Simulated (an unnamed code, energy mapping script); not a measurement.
# Spin model of VS2 in the CdI2 structure from collinear orders, part 2 of 2

Aim: the exchange couplings of VS2 in the CdI2 structure from the energies of a few collinear orders, and the ordering temperature that they give.

PBE with U = 2.11 eV on V d, ortho-atomic projectors; plane waves, U on orthogonalised atomic orbitals unless named otherwise, collinear spin, no spin–orbit coupling.

So far. Step 4 (Compensated +− start in cell A (6 atoms)): The run ends antiferromagnetic, 34.98 meV a magnetic atom above the parallel order of its cell (energies taken at zero occupation width, not the printed F). Step 5 (Run 3 (parallel; cell B, 6 atoms)): The run ends ferromagnetic. For each magnetic atom its energy differs from the parallel run of the first cell by -0.36 meV, an error that one common reference would have brought in.

## (6) Run 4 (compensated +−; cell B, 6 atoms)

This order reverses 0 of the 6 neighbours at 3.24 Å and 2 of the 2 neighbours at 5.32 Å, counted for an average magnetic atom.

File input.yaml:

```yaml
crystal:
  lattice:
    - [3.238869473, 2.7548e-05, 0.0]
    - [-1.619458594, 2.80492947, 0.0]
    - [0.0, 0.0, 10.637566926]
  atoms:
    - { symbol: V, position: [0.0, 0.0, 0.0], spin: 2.0 }
    - { symbol: V, position: [0.0, 0.0, 0.5], spin: -2.0 }
    - { symbol: S, position: [0.333333333, 0.666666667, 0.134536002] }
    - { symbol: S, position: [0.333333333, 0.666666667, 0.634536002] }
    - { symbol: S, position: [0.666666667, 0.333333333, 0.365463998] }
    - { symbol: S, position: [0.666666667, 0.333333333, 0.865463998] }
magnetization:
  spin_polarized: true
kpoints:
  mp_grid: { grid: [11, 11, 3] }
hamiltonian:
  xc: pbe
  hubbard:
    sites:
      - { species: V, l: d, u_eff: 2.11 }
      - { site: 0, l: d, u_eff: 2.11, starting_ns: [{ spin: up, occupation_matrix: v1_major }, { spin: down, occupation_matrix: v1_minor }] }
      - { site: 1, l: d, u_eff: 2.11, starting_ns: [{ spin: up, occupation_matrix: v1_minor }, { spin: down, occupation_matrix: v1_major }] }
    projectors: ortho-atomic
    occupation_matrices:
      v1_major:
        matrix:
          - [0.709, 0.0, 0.0, 0.0, 0.0]
          - [0.0, 0.521, 0.0, 0.0, -0.04]
          - [0.0, 0.0, 0.521, -0.04, 0.0]
          - [0.0, 0.0, -0.04, 0.43, 0.0]
          - [0.0, -0.04, 0.0, 0.0, 0.43]
      v1_minor:
        matrix:
          - [0.126, 0.0, 0.0, 0.0, 0.0]
          - [0.0, 0.293, 0.0, 0.0, 0.104]
          - [0.0, 0.0, 0.293, 0.104, 0.0]
          - [0.0, 0.0, 0.104, 0.227, 0.0]
          - [0.0, 0.104, 0.0, 0.0, 0.227]
scf:
  occupations: { method: fermi_dirac, width: 0.05 }
output:
  eigenvalues: true
```

The run is started by

```
dft run input.yaml --threads 4 --pin off --max-ram 8192MiB --backend cpu --events-out ev --progress --plain --runs-dir out
```

Numbers of over 12 decimals in the logs are rounded to 6 here.

The log of the run:

```text
[...]
Crystal: 6 atoms, lattice volume = 96.641 Å³
Basis set: ecut = 420 eV, 1919 PW (Γ)
Bands: 33, of which v1, the nominal top of the filled ones, is band 25 counted from 1 (24 counted from 0)
Symmetry: 6 space group operations
k-points: 62 of 363
[...]
Starting moments: Σ|m| = 4 μB on 2 of 6 sites
[...]
k-point 1 ↑: bands = [... 21 lower, 9.3804, 10.1920, 10.1920, 10.4775, 10.4775, 10.5442, 11.3143, 11.3143, ... 4 higher]
  k-point 2 ↑: bands = [... 21 lower, 9.4154, 9.6905, 9.8598, 10.4320, 10.6106, 10.6375, 11.4390, 11.6431, ... 4 higher]
  k-point 61 ↓: bands = [... 21 lower, 7.4477, 7.4849, 7.7080, 9.8695, 10.6118, 10.6416, 11.9255, 12.2224, ... 4 higher]
Occupation matrices written to <dir>
[key lines of the parts left out:]
SCF converged after 23 iterations
Magnetization: 0.0000 μB (25.0000 up, 25.0000 down)
Free energy (F): -9433.452822 eV
Fermi energy:    10.350023 eV
```

Wall time 16 s (4 threads of Arm Neoverse N1, shared host); peak memory 0.62 GiB; 56 s of CPU time.

The run ends antiferromagnetic, 9.29 meV a magnetic atom above the parallel order of its cell (energies taken at zero occupation width, not the printed F).

## (7) Parallel start in cell C (6 atoms)

A new cell needs its own zero of energy.

This run holds the same structure in another cell (b 3.239 → 5.319 Å, c 10.638 → 5.610 Å, γ 120.0 → 90.0°).

File input.yaml:

```yaml
crystal:
  lattice:
    - [-3.238869473, -2.7548e-05, 0.0]
    - [0.0, 0.0, -5.318783463]
    - [4.7715e-05, -5.609886488, 0.0]
  atoms:
    - { symbol: V, position: [0.5, 0.0, 0.5], spin: 2.0 }
    - { symbol: V, position: [0.0, 0.0, 0.0], spin: 2.0 }
    - { symbol: S, position: [0.500000001, 0.730927997, 0.166666666] }
    - { symbol: S, position: [0.0, 0.730927997, 0.666666666] }
    - { symbol: S, position: [0.0, 0.269072003, 0.333333334] }
    - { symbol: S, position: [0.499999999, 0.269072003, 0.833333334] }
magnetization:
  spin_polarized: true
kpoints:
  mp_grid: { grid: [10, 6, 6] }
hamiltonian:
  xc: pbe
  hubbard:
    sites:
      - { species: V, l: d, u_eff: 2.11 }
      - { site: 0, l: d, u_eff: 2.11, starting_ns: [{ spin: up, occupation_matrix: v1_major }, { spin: down, occupation_matrix: v1_minor }] }
      - { site: 1, l: d, u_eff: 2.11, starting_ns: [{ spin: up, occupation_matrix: v1_major }, { spin: down, occupation_matrix: v1_minor }] }
    projectors: ortho-atomic
    occupation_matrices:
      v1_major:
        matrix:
          - [0.709, 0.0, 0.0, 0.0, 0.0]
          - [0.0, 0.521, 0.0, 0.0, -0.04]
          - [0.0, 0.0, 0.521, -0.04, 0.0]
          - [0.0, 0.0, -0.04, 0.43, 0.0]
          - [0.0, -0.04, 0.0, 0.0, 0.43]
      v1_minor:
        matrix:
          - [0.126, 0.0, 0.0, 0.0, 0.0]
          - [0.0, 0.293, 0.0, 0.0, 0.104]
          - [0.0, 0.0, 0.293, 0.104, 0.0]
          - [0.0, 0.0, 0.104, 0.227, 0.0]
          - [0.0, 0.104, 0.0, 0.0, 0.227]
scf:
  occupations: { method: fermi_dirac, width: 0.05 }
output:
  eigenvalues: true
```

The log of the run:

```text
[...]
Crystal: 6 atoms, lattice volume = 96.641 Å³
Basis set: ecut = 420 eV, 1877 PW (Γ)
Bands: 33, of which v1, the nominal top of the filled ones, is band 25 counted from 1 (24 counted from 0)
Symmetry: 4 space group operations
k-points: 184 of 360
[...]
Starting moments: Σ|m| = 4 μB on 2 of 6 sites
[...]
k-point 1 ↑: bands = [... 21 lower, 9.0033, 9.1415, 9.1825, 9.2764, 10.4435, 10.4577, 10.6010, 10.7335, ... 4 higher]
  k-point 2 ↑: bands = [... 21 lower, 8.4031, 8.8211, 9.1825, 9.2269, 9.9648, 10.5146, 10.5507, 10.6823, ... 4 higher]
  k-point 183 ↓: bands = [... 21 lower, 8.9642, 8.9720, 8.9720, 10.5168, 10.5168, 12.1532, 12.1532, 12.9849, ... 4 higher]
Occupation matrices written to <dir>
[key lines of the parts left out:]
SCF converged after 23 iterations
Magnetization: 2.0582 μB (26.0291 up, 23.9709 down)
Free energy (F): -9433.472347 eV
Fermi energy:    10.305774 eV
```

Run time: 91 s. Hardware: 4 threads; peak memory 1.2 GiB; 5.6 min of CPU time.

The run ends ferromagnetic. For each magnetic atom its energy differs from the parallel run of the first cell by -0.30 meV, an error that one common reference would have brought in.

## (8) Run 6 (compensated +−; cell C, 6 atoms)

This order reverses 4 of the 6 neighbours at 3.24 Å and 0 of the 2 neighbours at 5.32 Å, counted for an average magnetic atom.

input.yaml: that of step 7 with these lines changed.

```diff
@@ -7,3 +7,3 @@
     - { symbol: V, position: [0.5, 0.0, 0.5], spin: 2.0 }
-    - { symbol: V, position: [0.0, 0.0, 0.0], spin: 2.0 }
+    - { symbol: V, position: [0.0, 0.0, 0.0], spin: -2.0 }
     - { symbol: S, position: [0.500000001, 0.730927997, 0.166666666] }
@@ -22,3 +22,3 @@
       - { site: 0, l: d, u_eff: 2.11, starting_ns: [{ spin: up, occupation_matrix: v1_major }, { spin: down, occupation_matrix: v1_minor }] }
-      - { site: 1, l: d, u_eff: 2.11, starting_ns: [{ spin: up, occupation_matrix: v1_major }, { spin: down, occupation_matrix: v1_minor }] }
+      - { site: 1, l: d, u_eff: 2.11, starting_ns: [{ spin: up, occupation_matrix: v1_minor }, { spin: down, occupation_matrix: v1_major }] }
     projectors: ortho-atomic
```

The log of the run:

```text
[...]
Crystal: 6 atoms, lattice volume = 96.641 Å³
Basis set: ecut = 420 eV, 1877 PW (Γ)
Bands: 33, of which v1, the nominal top of the filled ones, is band 25 counted from 1 (24 counted from 0)
Symmetry: 2 space group operations
k-points: 184 of 360
[...]
Starting moments: Σ|m| = 4 μB on 2 of 6 sites
[...]
k-point 1 ↑: bands = [... 21 lower, 9.1913, 9.4316, 9.8857, 10.3897, 10.4977, 10.5222, 10.9847, 12.1813, ... 4 higher]
  k-point 2 ↑: bands = [... 21 lower, 8.3335, 9.1507, 9.7140, 10.0241, 10.4788, 10.5031, 10.9503, 12.3927, ... 4 higher]
  k-point 183 ↓: bands = [... 21 lower, 8.9843, 8.9989, 9.0060, 9.1020, 9.1433, 11.0271, 12.0682, 12.3167, ... 4 higher]
Occupation matrices written to <dir>
[key lines of the parts left out:]
SCF converged after 25 iterations
Magnetization: 0.0000 μB (25.0000 up, 25.0000 down)
Free energy (F): -9433.412259 eV
Fermi energy:    10.062387 eV
```

The job ended after 45 s (4 threads; peak memory 1.1 GiB).

The run ends antiferromagnetic, 32.49 meV a magnetic atom above the parallel order of its cell (energies taken at zero occupation width, not the printed F).

## (9) Run 7 (parallel; cell D, 9 atoms)

The parallel order again, as the reference for this cell.

File input.yaml:

```yaml
crystal:
  lattice:
    - [-3.238869473, -2.7548e-05, 0.0]
    - [0.0, 0.0, -5.318783463]
    - [1.619506309, -8.414815958, 0.0]
  atoms:
    - { symbol: V, position: [0.333333333, 0.0, 0.666666667], spin: 2.0 }
    - { symbol: V, position: [0.666666667, 0.0, 0.333333333], spin: 2.0 }
    - { symbol: V, position: [0.0, 0.0, 0.0], spin: 2.0 }
    - { symbol: S, position: [0.222222223, 0.730927997, 0.444444444] }
    - { symbol: S, position: [0.555555556, 0.730927997, 0.111111111] }
    - { symbol: S, position: [0.888888889, 0.730927997, 0.777777778] }
    - { symbol: S, position: [0.777777777, 0.269072003, 0.555555556] }
    - { symbol: S, position: [0.111111111, 0.269072003, 0.222222222] }
    - { symbol: S, position: [0.444444444, 0.269072003, 0.888888889] }
magnetization:
  spin_polarized: true
kpoints:
  mp_grid: { grid: [10, 6, 10] }
hamiltonian:
  xc: pbe
  hubbard:
    sites:
      - { species: V, l: d, u_eff: 2.11 }
      - { site: 0, l: d, u_eff: 2.11, starting_ns: [{ spin: up, occupation_matrix: v1_major }, { spin: down, occupation_matrix: v1_minor }] }
      - { site: 1, l: d, u_eff: 2.11, starting_ns: [{ spin: up, occupation_matrix: v1_major }, { spin: down, occupation_matrix: v1_minor }] }
      - { site: 2, l: d, u_eff: 2.11, starting_ns: [{ spin: up, occupation_matrix: v1_major }, { spin: down, occupation_matrix: v1_minor }] }
    projectors: ortho-atomic
    occupation_matrices:
      v1_major:
        matrix:
          - [0.709, 0.0, 0.0, 0.0, 0.0]
          - [0.0, 0.521, 0.0, 0.0, -0.04]
          - [0.0, 0.0, 0.521, -0.04, 0.0]
          - [0.0, 0.0, -0.04, 0.43, 0.0]
          - [0.0, -0.04, 0.0, 0.0, 0.43]
      v1_minor:
        matrix:
          - [0.126, 0.0, 0.0, 0.0, 0.0]
          - [0.0, 0.293, 0.0, 0.0, 0.104]
          - [0.0, 0.0, 0.293, 0.104, 0.0]
          - [0.0, 0.0, 0.104, 0.227, 0.0]
          - [0.0, 0.104, 0.0, 0.0, 0.227]
scf:
  occupations: { method: fermi_dirac, width: 0.05 }
output:
  eigenvalues: true
```

The log of the run:

```text
[...]
Crystal: 9 atoms, lattice volume = 144.961 Å³
Basis set: ecut = 420 eV, 2849 PW (Γ)
Bands: 50, of which v1, the nominal top of the filled ones, is band 38 counted from 1 (37 counted from 0)
Symmetry: 6 space group operations
k-points: 304 of 600
[...]
Starting moments: Σ|m| = 6 μB on 3 of 9 sites
[...]
k-point 1 ↑: bands = [... 34 lower, 9.2600, 9.2813, 9.3272, 9.3392, 10.5073, 10.6053, 10.6140, 10.6370, ... 8 higher]
  k-point 2 ↑: bands = [... 34 lower, 9.1518, 9.2467, 9.2849, 9.3648, 10.4726, 10.5109, 10.5899, 10.6210, ... 8 higher]
  k-point 303 ↓: bands = [... 34 lower, 8.9648, 8.9724, 10.5142, 11.3112, 11.3112, 12.1466, 12.1682, 12.1682, ... 8 higher]
Occupation matrices written to <dir>
[key lines of the parts left out:]
SCF converged after 22 iterations
Magnetization: 3.0809 μB (39.0404 up, 35.9596 down)
Free energy (F): -14150.207950 eV
Fermi energy:    10.302504 eV
```

Wall time 5.7 min (4 threads); peak memory 3.3 GiB; 20 min of CPU time.

The run ends ferromagnetic. For each magnetic atom its energy differs from the parallel run of the first cell by -0.23 meV, an error that one common reference would have brought in.

## (10) Run 8 (uncompensated ++−; cell D, 9 atoms)

Reversing part of the moments probes the couplings between the two sets.

input.yaml: that of step 9 with these lines changed.

```diff
@@ -8,3 +8,3 @@
     - { symbol: V, position: [0.666666667, 0.0, 0.333333333], spin: 2.0 }
-    - { symbol: V, position: [0.0, 0.0, 0.0], spin: 2.0 }
+    - { symbol: V, position: [0.0, 0.0, 0.0], spin: -2.0 }
     - { symbol: S, position: [0.222222223, 0.730927997, 0.444444444] }
@@ -26,3 +26,3 @@
       - { site: 1, l: d, u_eff: 2.11, starting_ns: [{ spin: up, occupation_matrix: v1_major }, { spin: down, occupation_matrix: v1_minor }] }
-      - { site: 2, l: d, u_eff: 2.11, starting_ns: [{ spin: up, occupation_matrix: v1_major }, { spin: down, occupation_matrix: v1_minor }] }
+      - { site: 2, l: d, u_eff: 2.11, starting_ns: [{ spin: up, occupation_matrix: v1_minor }, { spin: down, occupation_matrix: v1_major }] }
     projectors: ortho-atomic
```

The log of the run:

```text
[...]
SCF iter  92: F=—  HF=-14150.054861 eV  |F-HF|=—  |Δ(HF+E_count)|=   3.37e-4  Δρ=1.83e-4 (↑1.83e-4 ↓5.01e-5)  dr2=2.58e-5  dr2_m=1.18e-5  M=0.670 μB ∫|m|=4.603 μB  β_m=0.53  ethr=8.47e-9  ⟨swp⟩=3.0  Hψ=64443  notcnv=0  defer=1501
SCF iter  93: F=—  HF=-14150.054566 eV  |F-HF|=—  |Δ(HF+E_count)|=   2.95e-4  Δρ=1.71e-4 (↑1.71e-4 ↓5.14e-5)  dr2=2.44e-5  dr2_m=1.04e-5  M=0.662 μB ∫|m|=4.588 μB  β_m=0.87  ethr=8.47e-9  ⟨swp⟩=3.0  Hψ=65453  notcnv=0  defer=1497
Error: SIGTERM received: cancelled by the caller after 93 completed SCF iterations
```

Elapsed: 20 min, on 4 threads; peak memory 3.3 GiB.

The run was stopped unfinished when the time set aside for it ran out, so what it printed is not taken as a result.

## (11) The fit

Each energy difference is a sum of couplings weighted by the pairs that the order reverses. A few near shells are fitted to the differences by least squares. Energies are those extrapolated to zero occupation width, not the free energies F.

Energies from the parallel order of the same cell:

| order | atoms | energy (meV a magnetic atom) | moments (μB) | moments kept as typed | opposed neighbours at 3.24, 5.32 Å |
| --- | --- | --- | --- | --- | --- |
| parallel in cell A | 6 | 0.00 | 1.15 | yes | 0, 0 |
| compensated +− in cell A | 6 | 34.98 | 1.12 | yes | 4, 2 |
| parallel in cell B | 6 | 0.00 | 1.15 | yes | 0, 0 |
| compensated +− in cell B | 6 | 9.29 | 1.16 | yes | 0, 2 |
| parallel in cell C | 6 | 0.00 | 1.15 | yes | 0, 0 |
| compensated +− in cell C | 6 | 32.49 | 1.13 | yes | 4, 0 |
| parallel in cell D | 9 | 0.00 | 1.15 | yes | 0, 0 |

Couplings from the energies, with E = −Σ J e·e over ordered pairs:

| pair | distance (Å) | neighbours | J (meV) |
| --- | --- | --- | --- |
| V–V | 3.24 | 6 | 3.78 |
| V–V | 5.32 | 2 | 1.76 |

These orders cannot tell some unfitted shells from fitted ones: the value at 3.24 Å holds J(3.24) + J(5.61); other unfitted shells add to the values wholly or in part. No temperature is drawn.

Adding the shell at 6.23 Å gives 3.6, 1.0 and 0.21 meV, an exact solve that tests nothing.

The script's first fit took in one more shell; these couplings were computed anew from the same energies.

Limits of this fit: 1 of the orders did not finish or lost their signs.

## (12) Summary of results

```yaml
lowest_order_tried: parallel
largest_fitted_value_a_combination_of_shells_v_v_at_3p24_a: 3.78 meV
```

What this shows: Of the orders tried, VS2 in the CdI2 structure prefers parallel moments under PBE+U (2.11 eV). Orders that were not tried, spirals among them, may lie lower. The largest fitted value is 3.8 meV, at 3.24 Å. It is a combination of shells that these orders cannot split, so neither its size nor its sign can be laid on that pair alone. The orders also reverse pairs at 5.61 and 6.23 Å, which are not fitted, so the fitted values hold their part too. No fitted order reverses the pairs at 6.48 Å, so their coupling is unknown and is set to zero in the model. With 3 differences for 2 couplings the fit misses by 2.3 meV at most, which is not small: farther shells, terms beyond the Heisenberg form or the mesh can cause that. Taking in the shell at 6.23 Å as well gives 3.6, 1.0 and 0.21 meV. The shorter fit, which has an equation to spare, is the one used. In the fitted orders moments change by up to 2.3 % against the parallel run of the same cell, so their size stays put. Every order is gapless on its mesh at this level. In a metal exchange reaches farther, and a short model of fixed moments is less apt; where the compound is in fact an insulator, these couplings come from a wrongly metallic state. With a near shell that the orders cannot separate, no temperature is given. The program narrowed the symmetry for the carried occupation matrices. Where that marks an ordered orbital filling, bonds of one length need not share one coupling; each fitted J is a mean over the bonds that the orders reverse. The cell was built from a prototype and relaxed; a distortion that needs a larger cell, or another structure that the compound may prefer, is not captured.

[Logs and program files are shortened in this print: banners, set-up blocks, solver, clock and traceback lines can be left out without a mark of their own.]

[Logs are printed without paths, hosts, clocks, repeated set-up lines and the standing remarks that a program may print on its own settings, such as how far it seeks lower states.]

[Hosts, paths, dates, database ids (printed as entryN), source tags and the programs' standing remarks are cut or masked in the printed files.]

[Where a cell is said to come from a database of computed structures, the database is the Materials Project.]
